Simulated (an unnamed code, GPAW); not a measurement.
## Zr2CO2 MXene monolayer: dipole along the normal against field, fitted and tested on a withheld row

System: Zr2CO2 MXene monolayer, 2 O, 2 Zr and 1 C in the cell. Cell as run: a = 3.307, b = 3.307, c = 20.634 Å, angles 90.0, 90.0, 120.0°, 5 atoms.

Method: unnamed-code plane waves; layer without images along its normal, relaxation of atoms and in-plane cell; induced dipole against applied field (GPAW 26.7.0 and the unnamed code). Settings shared by all rows: cutoff 500 eV. The levels nearest the Fermi level on the mesh lie 0.963 eV apart, so the slab is gapped there: the smearing puts the Fermi level inside the gap, and from either face the ionisation energy is the work function plus 0.46 eV. Both are Kohn-Sham levels on the mesh, and semilocal gaps are too small, so the affinity tends to come out too large and the ionisation energy too small. The layer's cell and atoms come from the relaxation; spin-orbit coupling and temperature are left out.

Computed values, one withheld:

| field (V/Å) | dipole along the normal (e·Å) |
| --- | --- |
| -0.2 | ? |
| -0.1 | -0.0292 |
| -0.05 | -0.0146 |
| 0 | 0.0000 |
| 0.05 | 0.0146 |
| 0.1 | 0.0292 |
| 0.2 | 0.0584 |
| 0.3 | 0.0877 |

**Question.** Choose a law, fit it, and give the withheld dipole along the normal (field = -0.2 V/Å).

**Law.** In a weak field the induced dipole is proportional to the field, so the points should lie on a straight line whose intercept is the permanent dipole. In symbols, p = c0 + c1 F, with dipole along the normal in e·Å.

**Fit.** Least squares on 7 rows: the means are 0.0714286 for F and 0.0208714 for the value; the sums about the means are Sxx = 0.119286 and Sxy = 0.0348543. So c1 = Sxy/Sxx = 0.292192 and c0 = 0.0208714 − c1 × 0.0714286 = 5.9880e-7.

| field (V/Å) | computed | fit | computed − fit |
| --- | --- | --- | --- |
| -0.1 | -0.0292 | -0.02922 | 0.00002 |
| -0.05 | -0.0146 | -0.01461 | 0.00001 |
| 0 | 0.0000 | 0.00000 | 0.00000 |
| 0.05 | 0.0146 | 0.01461 | -0.00001 |
| 0.1 | 0.0292 | 0.02922 | -0.00002 |
| 0.2 | 0.0584 | 0.05844 | -0.00004 |
| 0.3 | 0.0877 | 0.08766 | 0.00004 |

The slope, 0.292 e Å²/V, is the response of the cell; times 14.40 eV Å it is a polarisability volume α of 4.21 Å³. Over the cell's area of 9.471 Å², 4πα/A = 5.58 Å, which in a slab model is d (1 − 1/ε).

**Prediction.** At field = -0.2 V/Å the law predicts -0.05844 e·Å. The computed value is -0.0584 e·Å, within one unit of its last digit of the prediction. The row lies beyond the fitted rows, so this is an extrapolation. The miss is of the size of the rounding of the printed values.

Measured cost of this study's runs, whether or not they are used above (GPAW, whole script, PBE, Zr2CO2, 5 atoms, k-mesh 12×12, cutoff 500 eV): 8 runs, 39 s to 2.6 min each, on 1 thread of Intel Xeon Platinum 8488C (Sapphire Rapids), shared host.

[Hosts, paths, dates, database ids (printed as entryN), source tags and the programs' standing remarks are cut or masked in the printed files.]
